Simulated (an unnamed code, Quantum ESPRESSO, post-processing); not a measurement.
```xyz
16
Lattice="3.903 0.000 0.000 0.000 3.903 0.000 0.000 0.000 42.846" Properties=species:S:1:pos:R:3 pbc="T T T" subject="Ballistic transmission: 4 layers of Na in Ca(100), on the host's sites" method="plane-wave DFT, PBE, GBRV ultrasoft pseudopotentials (and 3 further levels or steps)" program="Quantum ESPRESSO 7.5, the unnamed code and post-processing" settings_of_one_run="cutoff 40 Ry, smearing, Marzari-Vanderbilt smearing, smearing width 0.01 Ry, SCF threshold 1.00e-7 Ry, gbrv-pbe-1.5 potentials, 6×6×1 k-mesh, mpi ranks 4, pools 2, omp threads 1, 4 layers" notes="The mean rests on 21 distinct points, the heaviest weighing 0.08, and the mesh was not tested, so even the second digit is unsure. The geometry is as built, not relaxed, and the leads are short." conductance_from_t_at_the_fermi_level_a_cell="0.557 G₀" conductance_per_area="283 S/μm²" lead_channels_per_spin="1.10" the_same_conductance_by_dft="0.557 G₀"
Ca    0.000    0.000    0.000
Ca    1.952    1.952    2.760
Ca    0.000    0.000    5.520
Ca    1.952    1.952    8.280
Ca    0.000    0.000   11.040
Ca    1.952    1.952   13.800
Na    0.000    0.000   16.396
Na    1.952    1.952   18.827
Na    0.000    0.000   21.259
Na    1.952    1.952   23.690
Ca    0.000    0.000   26.286
Ca    1.952    1.952   29.046
Ca    0.000    0.000   31.806
Ca    1.952    1.952   34.566
Ca    0.000    0.000   37.326
Ca    1.952    1.952   40.086
```

Measured cost of this study's runs, whether or not they are used above (PBE, NaCa3, 16 atoms), on shared hosts:

| program | run | k-mesh | cutoff | hardware | wall time |
| --- | --- | --- | --- | --- | --- |
| unnamed code | SCF and transmission | 6×6×1 | 420 eV | 4 threads of Arm Neoverse V2 | 61 s |

Each time is that of one step. Some steps read the files of earlier runs, which need not all be listed here.

[Logs are printed without paths, hosts, clocks, repeated set-up lines and the standing remarks that a program may print on its own settings, such as how far it seeks lower states.]

[Hosts, paths, dates, database ids (printed as entryN), source tags and the programs' standing remarks are cut or masked in the printed files.]

[Maps of the electrostatic potential energy from the unnamed code leave out the sawtooth potential of an applied field or a dipole correction, so their vacuum need not be flat; planar profiles and work functions include it.]
